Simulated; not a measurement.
# 1T-TiSSe bilayer (AB) in a perpendicular field

What dipole does a perpendicular field induce in the 1T-TiSSe bilayer (AB)? A positive field points along +c.

Program: an electronic-structure code. Level of theory: plane-wave DFT, PBE-D4, built-in PAW, in the first sound run; inputs show where later runs differ. Results are calculated unless marked as measured.

## Step 1: The starting structure

The cell holds 6 atoms: 2 Se, 2 Ti and 2 S. Cell: a = 3.475 Å, b = 3.475 Å, c = 50.160 Å, α = 90.0°, β = 90.0°, γ = 120.0°. Regions: layer 1: 1T-TiSSe, 3 atoms (1 Se, 1 Ti and 1 S); layer 2: 1T-TiSSe, 3 atoms (1 Se, 1 Ti and 1 S). Vacuum lies along c.

As a file:

```cif
data_structure
_symmetry_space_group_name_H-M 'P 1'
_symmetry_Int_Tables_number 1
_cell_length_a 3.4750
_cell_length_b 3.4750
_cell_length_c 50.1596
_cell_angle_alpha 90.000
_cell_angle_beta 90.000
_cell_angle_gamma 120.000
_cell_volume 524.56
loop_
_atom_site_label
_atom_site_type_symbol
_atom_site_fract_x
_atom_site_fract_y
_atom_site_fract_z
_atom_site_occupancy
Se1 Se 0.66667 0.33333 0.40471 1
Ti2 Ti 0.00000 0.00000 0.43953 1
S3 S 0.33333 0.66667 0.46960 1
Se4 Se 0.00000 0.00000 0.53040 1
Ti5 Ti 0.33333 0.66667 0.56522 1
S6 S 0.66667 0.33333 0.59529 1
```

## Step 2: Relaxing the slab

The starting cell is a guess, so the in-plane lattice and the atoms are relaxed first, with the slab cut off from its images along the normal.

The input, input.yaml:

```yaml
crystal:
  lattice:
    - [3.475, 0.0, 0.0]
    - [-1.7375, 3.0094382782, 0.0]
    - [0.0, 0.0, 50.1596228982]
  atoms:
    - { symbol: Se, position: [0.6666666667, 0.3333333333, 0.4047079868] }
    - { symbol: Ti, position: [0.0, 0.0, 0.4395275677] }
    - { symbol: S, position: [0.3333333333, 0.6666666667, 0.4695970601] }
    - { symbol: Se, position: [0.0, 0.0, 0.5304029399] }
    - { symbol: Ti, position: [0.3333333333, 0.6666666667, 0.5652225208] }
    - { symbol: S, position: [0.6666666667, 0.3333333333, 0.5952920132] }
  periodic: [true, true, false]
kpoints:
  mp_grid: { grid: [12, 12, 1] }
hamiltonian:
  xc: pbe
  dispersion: d4
scf:
  occupations: { method: fermi_dirac, width: 0.05 }
  convergence: { dr2_threshold: 1.0e-09 }
relax:
  f_tol: 0.004
  max_steps: 90
  cell: {}
output:
  write_potential: true
  write_density: true
  volumetric_format: npy
```

Run with:

```bash
> dft run input.yaml --threads 4 --pin off --max-ram 6144MiB --backend cpu --events-out ev --progress --plain --runs-dir out
```

Numbers of over 12 decimals in the logs are rounded to 6 here.

The log of the run:

```text
Warning: relax.cell: scf.convergence.dr2_threshold = 1e-9 eV is looser than the 1.56830416392e-10 eV advised for a relaxation that steers and ends on the stress (1e-10 eV for each atom of the cell: 6, times the square of relax.cell.stress_2d_tol = 0.05 N/m over 19.6 Å (the atoms' height at the walk's start and 5 Å past either face), 2.556e-2 GPa, over a crystal's default 0.05). What an SCF threshold leaves in a stress goes as its square root, and in the free energy as the threshold itself, and one threshold admits the most on a small cell: [figures from the program's tests cut] Set scf.convergence.dr2_threshold to 1.56830416392e-10 eV or tighter. [rest of the remark cut]
Engine: dft, x86_64-unknown-linux-gnu
Pseudopotentials: kind: paw
Pseudopotential: Se, paw, valence charge 16, recommended cutoff 420 eV (normal), Se.paw
Pseudopotential: Ti, paw, valence charge 12, recommended cutoff 420 eV (normal), Ti.paw
Pseudopotential: S, paw, valence charge 6, recommended cutoff 420 eV (normal), S.paw
Functional definition: PBE
  parameter kappa = 0.804
  parameter beta = 0.066725
  exchange = pbe_x(kappa = kappa, mu = beta*pi^2/3)
  correlation = pbe_c(beta = beta)
Crystal: 6 atoms, lattice volume = 524.559 Å³
Basis set: ecut = 420 eV, 10205 PW (Γ), exchange–correlation on 48×48×720 points (8 copies of the dense FFT grid, shifted against one another)
Bands: 41, of which v1, the nominal top of the filled ones, is band 34 counted from 1 (33 counted from 0)
Symmetry: 6 space group operations
Space group: P3m1 (ITA 156), of the structure as read, at distance tolerance 8.1e-5 Å
k-points: 19 of 144 (time reversal used)
Non-local potential: Se, projectors of the file, l = 0: 2, l = 1: 2, l = 2: 3, l = 3: 1
Non-local potential: Ti, projectors of the file, l = 0: 3, l = 1: 2, l = 2: 3, l = 3: 1
Non-local potential: S, projectors of the file, l = 0: 2, l = 1: 2, l = 2: 2
PAW form: soft (Blöchl's): semilocal exchange-correlation on the pseudo side does not see the compensation charge
PAW one-centre angular grid: Se, 590 points (default); XC on 64 Gauss nodes
PAW one-centre angular grid: Ti, 590 points (default); XC on 64 Gauss nodes
PAW one-centre angular grid: S, 110 points (default); XC on 64 Gauss nodes
Initial density: superposition of atomic densities (neutral atoms: chi_scale 0, normalization atom), corrected by the library's trained network
Initial wavefunctions: pseudopotential atomic-orbital guess
Functional: x = pbe(κ = 0.804, μ = 0.219515), c = pbe(β = 0.066725)
SCF iter   1: F=—  HF=-17750.090032 eV  |F-HF|=—  |Δ(HF+E_count)|=         —  Δρ=3.34e-3  dr2=1.86e0  ethr=1.77e-3  ⟨swp⟩=11.6  Hψ=3934  notcnv=0
preconditioner: auto → LDOS  [insulator: Δε(μ)=0.146 eV  Ē_g=6.306 eV  σ=0.050 eV  W_gap=0.54  n_scr=30 (ndim 8)  ℏωp=9.2 eV  f_vac=0.736  D(μ)=1.70/eV (n_scr^D=12)  ε∞_Penn≈3.1  β→1.0]
SCF iter   2: F=—  HF=-17750.085659 eV  |F-HF|=—  |Δ(HF+E_count)|=   4.37e-3  Δρ=4.19e-3  dr2=9.61e-1  ethr=1.77e-3  ⟨swp⟩=2.2  Hψ=1080  notcnv=0
SCF iter   3: F=—  HF=-17750.044588 eV  |F-HF|=—  |Δ(HF+E_count)|=   4.11e-2  Δρ=1.35e-3  dr2=1.04e-1  ethr=1.41e-3  ⟨swp⟩=3.4  Hψ=1009  notcnv=0  defer=1
SCF iter   4: F=—  HF=-17750.039345 eV  |F-HF|=—  |Δ(HF+E_count)|=   5.24e-3  Δρ=4.38e-4  dr2=1.35e-2  ethr=1.53e-4  ⟨swp⟩=3.0  Hψ=1343  notcnv=0
SCF iter   5: F=—  HF=-17750.038733 eV  |F-HF|=—  |Δ(HF+E_count)|=   6.12e-4  Δρ=1.59e-4  dr2=5.32e-4  ethr=1.99e-5  ⟨swp⟩=1.9  Hψ=1023  notcnv=0
SCF iter   6: F=—  HF=-17750.038721 eV  |F-HF|=—  |Δ(HF+E_count)|=   1.19e-5  Δρ=3.72e-5  dr2=1.81e-5  ethr=7.83e-7  ⟨swp⟩=2.7  Hψ=1118  notcnv=0
SCF iter   7: F=—  HF=-17750.038727 eV  |F-HF|=—  |Δ(HF+E_count)|=   5.63e-6  Δρ=2.36e-5  dr2=1.17e-5  ethr=2.67e-8  ⟨swp⟩=3.1  Hψ=1441  notcnv=0
SCF iter   8: F=—  HF=-17750.038730 eV  |F-HF|=—  |Δ(HF+E_count)|=   3.27e-6  Δρ=5.61e-6  dr2=8.05e-7  ethr=1.72e-8  ⟨swp⟩=2.2  Hψ=971  notcnv=0
SCF iter   9: F=—  HF=-17750.038762 eV  |F-HF|=—  |Δ(HF+E_count)|=   3.18e-5  Δρ=2.11e-6  dr2=8.01e-8  ethr=1.18e-9  ⟨swp⟩=2.6  Hψ=1287  notcnv=0
SCF iter  10: F=—  HF=-17750.038762 eV  |F-HF|=—  |Δ(HF+E_count)|=   5.09e-8  Δρ=6.48e-7  dr2=6.98e-9  ethr=1.18e-10  ⟨swp⟩=2.7  Hψ=1238  notcnv=0
SCF iter  11: F=-17750.038762 eV  HF=-17750.038762 eV  |F-HF|=5.05e-9  |Δ(HF+E_count)|=   7.40e-9  Δρ=2.46e-7  dr2=7.69e-10  ethr=1.47e-12  ⟨swp⟩=11.4  Hψ=5559  notcnv=0
SCF 1 converged in 11 iterations: F = -17750.038762 eV  dr2 = 7.69e-10
  greatest PAW one-centre occupation: 1.000 electrons in one spin orbital (limit 2), on the Se atom at site 3 (counted from 0), in its partial waves of l = 2
relax step   1: F+E_penalty+E_count = -17750.03876186 eV  Δ(F+E_penalty+E_count) = +0.000e0 eV  max|allowed force component| = 1.685e0 eV/Å  Δτ_max = 0.0000 Å  P = -8.208 N/m  Ω = 524.559 Å³  fix = [c, alpha, beta]  reactions: c +0.000 N/m  (11 SCF iters, accepted)
Crystal: 6 atoms, lattice volume = 519.318 Å³
Basis set: ecut = 420 eV, 10121 PW (Γ), exchange–correlation on 48×48×720 points (8 copies of the dense FFT grid, shifted against one another)
Initial density: handed on by an earlier stage of this run
Initial wavefunctions: those handed on with the density
iter 1 solved again at ethr=9.06e-4 eV; its pass at ethr=3.10e-3 eV (dr2=6.16e-1 eV) is discarded
SCF iter   1: F=—  HF=-17750.555311 eV  |F-HF|=—  |Δ(HF+E_count)|=         —  Δρ=6.69e-3  dr2=6.39e-1  ethr=9.06e-4  ⟨swp⟩=1.9  Hψ=4788  notcnv=0
preconditioner: auto → LDOS  [insulator: Δε(μ)=0.190 eV  Ē_g=6.615 eV  σ=0.050 eV  W_gap=0.53  n_scr=30 (ndim 8)  ℏωp=9.2 eV  f_vac=0.745  D(μ)=0.93/eV (n_scr^D=8)  ε∞_Penn≈2.9  β→1.0]
SCF iter   2: F=—  HF=-17750.886177 eV  |F-HF|=—  |Δ(HF+E_count)|=   3.31e-1  Δρ=1.48e-2  dr2=3.16e0  ethr=9.06e-4  ⟨swp⟩=5.1  Hψ=1675  notcnv=0  recentre
SCF iter   3: F=—  HF=-17750.478244 eV  |F-HF|=—  |Δ(HF+E_count)|=   4.08e-1  Δρ=2.81e-3  dr2=1.18e-1  ethr=9.06e-4  ⟨swp⟩=4.4  Hψ=1638  notcnv=0  defer=8
SCF iter   4: F=—  HF=-17750.466249 eV  |F-HF|=—  |Δ(HF+E_count)|=   1.20e-2  Δρ=6.18e-4  dr2=2.07e-3  ethr=1.74e-4  ⟨swp⟩=3.5  Hψ=1344  notcnv=0  defer=10
SCF iter   5: F=—  HF=-17750.466397 eV  |F-HF|=—  |Δ(HF+E_count)|=   1.48e-4  Δρ=3.43e-4  dr2=2.74e-3  ethr=3.05e-6  ⟨swp⟩=3.3  Hψ=1566  notcnv=0  defer=10
SCF iter   6: F=—  HF=-17750.466255 eV  |F-HF|=—  |Δ(HF+E_count)|=   1.42e-4  Δρ=1.33e-4  dr2=6.71e-4  ethr=3.05e-6  ⟨swp⟩=2.4  Hψ=996  notcnv=0  defer=10
SCF iter   7: F=—  HF=-17750.466210 eV  |F-HF|=—  |Δ(HF+E_count)|=   4.47e-5  Δρ=4.42e-5  dr2=1.30e-5  ethr=9.86e-7  ⟨swp⟩=2.8  Hψ=1073  notcnv=0  defer=10
[...]
preconditioner: auto → LDOS  [metal: Δε(μ)=0.044 eV  Ē_g=6.742 eV  σ=0.050 eV  W_gap=0.21  n_scr=30 (ndim 8)  ℏωp=9.3 eV  f_vac=0.748  D(μ)=1.36/eV (n_scr^D=10)  β→1.0]
SCF iter   2: F=—  HF=-17750.596770 eV  |F-HF|=—  |Δ(HF+E_count)|=   3.04e-2  Δρ=4.49e-3  dr2=5.01e-1  ethr=3.79e-4  ⟨swp⟩=4.3  Hψ=1561  notcnv=0  defer=1
SCF iter   3: F=—  HF=-17750.552397 eV  |F-HF|=—  |Δ(HF+E_count)|=   4.44e-2  Δρ=1.61e-3  dr2=5.04e-2  ethr=3.79e-4  ⟨swp⟩=3.5  Hψ=1369  notcnv=0  defer=3
SCF iter   4: F=—  HF=-17750.548114 eV  |F-HF|=—  |Δ(HF+E_count)|=   4.28e-3  Δρ=3.45e-4  dr2=1.59e-3  ethr=7.41e-5  ⟨swp⟩=2.6  Hψ=1275  notcnv=0  defer=9
SCF iter   5: F=—  HF=-17750.547858 eV  |F-HF|=—  |Δ(HF+E_count)|=   2.56e-4  Δρ=1.33e-4  dr2=2.06e-4  ethr=2.34e-6  ⟨swp⟩=3.0  Hψ=1292  notcnv=0  defer=9
SCF iter   6: F=—  HF=-17750.547844 eV  |F-HF|=—  |Δ(HF+E_count)|=   1.45e-5  Δρ=3.73e-5  dr2=2.57e-5  ethr=3.02e-7  ⟨swp⟩=2.9  Hψ=1346  notcnv=0  defer=9
SCF iter   7: F=—  HF=-17750.547813 eV  |F-HF|=—  |Δ(HF+E_count)|=   3.11e-5  Δρ=1.81e-5  dr2=3.47e-6  ethr=3.78e-8  ⟨swp⟩=2.9  Hψ=1177  notcnv=0  defer=9
SCF iter   8: F=—  HF=-17750.547849 eV  |F-HF|=—  |Δ(HF+E_count)|=   3.62e-5  Δρ=5.59e-6  dr2=2.47e-7  ethr=5.11e-9  ⟨swp⟩=2.9  Hψ=1162  notcnv=0  defer=9
SCF iter   9: F=—  HF=-17750.547849 eV  |F-HF|=—  |Δ(HF+E_count)|=   2.09e-7  Δρ=1.24e-6  dr2=1.09e-8  ethr=3.63e-10  ⟨swp⟩=3.4  Hψ=1578  notcnv=0  defer=9
SCF iter  10: F=-17750.547849 eV  HF=-17750.547849 eV  |F-HF|=6.46e-9  |Δ(HF+E_count)|=   2.63e-8  Δρ=3.40e-7  dr2=8.43e-10  ethr=1.47e-12  ⟨swp⟩=9.8  Hψ=6457  notcnv=0
SCF 3 converged in 10 iterations: F = -17750.547849 eV  dr2 = 8.43e-10
relax step   3: F+E_penalty+E_count = -17750.54784908 eV  Δ(F+E_penalty+E_count) = -8.160e-2 eV  max|allowed force component| = 1.887e-1 eV/Å  Δτ_max = 0.1919 Å  P = -0.563 N/m  Ω = 514.590 Å³  energy of the carried Pulay correction = +1.390e-4 eV  fix = [c, alpha, beta]  reactions: c -0.000 N/m  (10 SCF iters, accepted)
[...]
relax step   4: F+E_penalty+E_count = -17750.55100985 eV  Δ(F+E_penalty+E_count) = -3.161e-3 eV  max|allowed force component| = 7.164e-2 eV/Å  Δτ_max = 0.0344 Å  P = -0.100 N/m  Ω = 513.367 Å³  energy of the carried Pulay correction = +1.563e-4 eV  fix = [c, alpha, beta]  reactions: c -0.000 N/m  (10 SCF iters, accepted)
[...]
relax step   5: F+E_penalty+E_count = -17750.55152138 eV  Δ(F+E_penalty+E_count) = -5.115e-4 eV  max|allowed force component| = 3.267e-3 eV/Å  Δτ_max = 0.0149 Å  P = +0.004 N/m  Ω = 513.537 Å³  energy of the carried Pulay correction = +1.539e-4 eV  fix = [c, alpha, beta]  reactions: c +0.000 N/m  (9 SCF iters, accepted)
Initial wavefunctions: pseudopotential atomic-orbital guess (no wavefunctions were taken with the density)
iter 1 solved again at ethr=1.18e-6 eV; its pass at ethr=3.10e-3 eV (dr2=8.04e-4 eV) is discarded
SCF iter   1: F=—  HF=-17750.551517 eV  |F-HF|=—  |Δ(HF+E_count)|=         —  Δρ=7.67e-6  dr2=8.10e-8  ethr=1.18e-6  ⟨swp⟩=4.8  Hψ=6893  notcnv=0
eigensolver tolerance schedule: the retry pair's looser diagonalisation over-reported the residual by 9931.48 of it (diagonalisation noise at an unbounded share of the residual, at the tolerance the schedule requests for it); recorded, not acted on — ethr = c·dr2/N_el stays at c = 1.0e-1
preconditioner: auto → LDOS  [metal: Δε(μ)=0.041 eV  Ē_g=6.732 eV  σ=0.050 eV  W_gap=0.20  n_scr=30 (ndim 8)  ℏωp=9.3 eV  f_vac=0.746  D(μ)=1.44/eV (n_scr^D=10)  β→1.0]
SCF iter   2: F=—  HF=-17750.551338 eV  |F-HF|=—  |Δ(HF+E_count)|=   1.79e-4  Δρ=3.72e-6  dr2=3.71e-7  ethr=1.19e-10  ⟨swp⟩=5.3  Hψ=2751  notcnv=0
SCF iter   3: F=—  HF=-17750.551338 eV  |F-HF|=—  |Δ(HF+E_count)|=   6.31e-8  Δρ=2.28e-6  dr2=1.13e-7  ethr=1.19e-10  ⟨swp⟩=2.9  Hψ=1498  notcnv=0
SCF iter   4: F=—  HF=-17750.551338 eV  |F-HF|=—  |Δ(HF+E_count)|=   5.48e-9  Δρ=6.74e-7  dr2=3.16e-9  ethr=1.19e-10  ⟨swp⟩=2.8  Hψ=1170  notcnv=0
SCF iter   5: F=-17750.551338 eV  HF=-17750.551338 eV  |F-HF|=8.22e-10  |Δ(HF+E_count)|=   1.91e-9  Δρ=1.52e-7  dr2=2.73e-10  ethr=1.47e-12  ⟨swp⟩=12.3  Hψ=6571  notcnv=0
SCF 6 converged in 5 iterations: F = -17750.551338 eV  dr2 = 2.73e-10
relax step   6: F+E_penalty+E_count = -17750.55133775 eV  Δ(F+E_penalty+E_count) = +1.836e-4 eV  max|allowed force component| = 3.229e-3 eV/Å  Δτ_max = 0.0000 Å  P = +0.008 N/m  Ω = 513.537 Å³  fix = [c, alpha, beta]  reactions: c +0.000 N/m  stress off target by 7.91e-3 N/m on what of the cell is left free  SCF on the basis re-selected at this cell (its energy is not comparable with the rows above)  (5 SCF iters)
basis re-selected at this cell: Δ(F+E_penalty+E_count) = +1.836e-4 eV, ΔP = +0.004 N/m vs the last step (what re-selecting the basis moved, of the pressure what is left beyond the Pulay correction that the steps carried, after the strain that the cell walked since its last selection, with what the two solves' SCF thresholds leave and, on support functions, any second-order correction that the steps lacked; it is no m [...]
SCF converged after 5 iterations
Free energy (F): -17750.551338 eV
Harris-Foulkes:  -17750.551338 eV  (|F-HF|=8.22e-10)
Internal energy: -17750.539710 eV  (E = F + TS)
E sigma→0 (E₀):  -17750.545524 eV
Entropy (-TS):   -0.011628 eV (-1.938 meV/atom)
Fermi energy:    -5.471875 eV
--- Per-component energies (eV) ---
  E_band       = -2119.019994
  E_kinetic    = 995.888520
  E_local      = -366033.220065  (includes V_loc(G=0)·N_el)
  E_nonlocal   = -1122.108061
  E_hartree    = 182284.032653
  E_xc         = -599.694045
  E_vxc        = -617.844647  (∫ρ·V_xc dr)
  E_paw        = -7116.013431  (= ΣΔE_a)
  E_vpaw       = 90.196269  (= ΣTr[D̂ρ^β])
  E_aug_tail   = -0.000947  (compensation charges beyond the density's cutoff)
  E_ewald      = 173842.238794
  E_disp       = -1.663128  (pairwise vdW)
  E_smearing   = -0.011628  (= −TS)
  E_closure    = 0.000000  (closes the sum)
  Σ components = -17750.551338   (vs F -17750.551338, Δ=0.00e0)
--- Forces (eV/Å), atoms counted from 1 ---
  atom   1  Se     0.00000000    -0.00000000     0.00322962
  atom   2  Ti     0.00000000     0.00000000    -0.00317445
  atom   3  S      0.00000000     0.00000000     0.00190888
  atom   4  Se     0.00000000    -0.00000000     0.00252532
  atom   5  Ti    -0.00000000     0.00000000    -0.00229197
  atom   6  S      0.00000000     0.00000000    -0.00219664
  max |Σ_I F_I| component: 7.50e-7 eV/Å
--- 2D stress c σ (N/m, compression-positive) ---
        0.007906      -0.000000      -0.000000
        0.000000       0.007906       0.000000
       -0.000000       0.000000       0.000000
  P = ½ c Tr σ = 0.0079 N/m
--- Band table (eV; the first three rows and the last of 19) ---
  k-point 0: bands = [... 30 lower, -5.0677, -5.0677, -5.0147, -5.0147, -4.9839, -4.9839, -4.9650, -4.9650, ... 3 higher]
  k-point 1: bands = [... 30 lower, -5.8992, -5.8302, -5.5737, -5.5230, -4.8188, -4.7894, -4.5133, -4.4716, ... 3 higher]
  k-point 2: bands = [... 30 lower, -6.7286, -6.2357, -6.0455, -5.9874, -4.9358, -4.8749, -4.1395, -4.0892, ... 3 higher]
  k-point 18: bands = [... 30 lower, -7.9334, -7.7929, -7.7927, -7.6895, -4.2768, -4.2750, -4.0277, -3.9959, ... 3 higher]
  the weakly bound empty levels are not read free of the cell's end (no_gap_told)
--- Relaxed structure (5 steps of the walk, 5 accepted, 1 SCFs on fresh bases) ---
  F+E_penalty+E_count = -17750.55133775 eV   max|allowed force component| = 3.229e-3 eV/Å   (the final SCF, on the basis selected at the relaxed cell)
  cell:  # Å, volume = 513.5371 Å³
    - [3.438298, 0.0, 0]
    - [-1.719149, 2.977653, 0]
    - [0, 0, 50.1596228982]
  atoms:
    - { symbol: Se, position: [0.666667, 0.333333, 0.409543] }
    - { symbol: Ti, position: [0, 0, 0.442052] }
    - { symbol: S, position: [0.333333, 0.666667, 0.468880] }
    - { symbol: Se, position: [0, 0, 0.530839] }
    - { symbol: Ti, position: [0.333333, 0.666667, 0.563281] }
    - { symbol: S, position: [0.666667, 0.333333, 0.590154] }
```

Run time: 41 s. Hardware: 4 threads of Intel Xeon Platinum 8488C (Sapphire Rapids), shared host; peak memory 1.2 GiB; 2.6 min of CPU time.

Relaxation path:

```
step  energy less that of the first step (eV)  largest force component (eV/Å)  volume (Å³)
   1                                   0.0000                          1.6853       524.56
   2                                  -0.4275                          0.8759       519.32
   3                                  -0.5091                          0.1887       514.59
   4                                  -0.5122                          0.0716       513.37
   5                                  -0.5128                          0.0033       513.54
  6*                                  -0.5126                          0.0032       513.54
```

Relaxation steps marked * repeat the geometry before them on a plane-wave basis chosen anew for their cell, so energy and pressure can jump there.

Forces are held to the 6 operations that the run works with; a distortion that breaks them can't arise in this run.

```
cell as run  before  after  change
      a (Å)   3.475  3.438  -1.1 %
      b (Å)   3.475  3.438  -1.1 %
```

The atoms that moved most (Å, along periodic axes as changes of fractional coordinates times the final cell, across vacuum about the mean position):

```
atom     dx     dy      dz  length
  S6  0.000  0.000  -0.258   0.258
 Se1  0.000  0.000   0.243   0.243
 Ti2  0.000  0.000   0.127   0.127
 Ti5  0.000  0.000  -0.097   0.097
  S3  0.000  0.000  -0.036   0.036
 Se4  0.000  0.000   0.022   0.022
```

The relaxed structure:

```xyz
6
Lattice="3.4383 0.0000 0.0000 -1.7191 2.9777 0.0000 0.0000 0.0000 50.1596" Properties=species:S:1:pos:R:3
Se    1.7191    0.9926   20.5425
Ti    0.0000    0.0000   22.1732
S     0.0000    1.9851   23.5188
Se    0.0000    0.0000   26.6267
Ti    0.0000    1.9851   28.2540
S     1.7191    0.9926   29.6019
```

Numbers from this step:

```yaml
energy_at_zero_smearing: -17750.5455 eV
```

The lattice constant a goes from 3.475 to 3.438 Å.

(Part 1 of 4 ends here.)

[Logs are printed without paths, hosts, clocks, repeated set-up lines and the standing remarks that a program may print on its own settings, such as how far it seeks lower states.]

[Hosts, paths, dates, database ids (printed as entryN), source tags and the programs' standing remarks are cut or masked in the printed files.]

[Maps of the electrostatic potential energy from the program leave out the sawtooth potential of an applied field or a dipole correction, so their vacuum need not be flat; planar profiles and work functions include it.]
